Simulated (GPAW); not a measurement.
# Calculated records

```
! title: A 8-layer slab of Pb(100) in an electric field
! method: GPAW, PAW setups; slab in vacuum (and 2 further levels or steps)
! program: GPAW 26.7.0
! settings of one run: mode pw, cutoff 400 eV, PBE, k mesh (9, 9), fermi-dirac smearing, smearing width 0.1 eV, nbands 200, dipole on, probe 5.8 Å
! cost: 9 runs, 4.2 h in all on 1 thread of Arm Neoverse V2, shared host (the runs of this entry)
! notes: The in-plane lattice was kept as typed, which isn’t the functional’s own and leaves some strain; spin-orbit coupling and temperature are left out.
! work function, upper and lower face: 3.770 and 3.699 eV
! dipole along the normal: -0.00466 e Å
! induced dipole per field: 1.42 e Å per V/Å
! out-of-plane polarisability per area, α/(ε0 A): 20.9 Å
CELL_PARAMETERS angstrom
3.50018 0.00000 0.00000
0.00000 3.50018 0.00000
0.00000 0.00000 33.32500
ATOMIC_POSITIONS crystal
Pb 0.50000 0.50000 0.24006
Pb 0.00000 0.00000 0.31433
Pb 0.50000 0.50000 0.38860
Pb 0.00000 0.00000 0.46287
Pb 0.50000 0.50000 0.53896
Pb 0.00000 0.00000 0.61314
Pb 0.50000 0.50000 0.69429
Pb 0.00000 0.00000 0.76483
```

[Logs are printed without paths, hosts, clocks, repeated set-up lines and the standing remarks that a program may print on its own settings, such as how far it seeks lower states.]

[Hosts, paths, dates, database ids (printed as entryN), source tags and the programs' standing remarks are cut or masked in the printed files.]
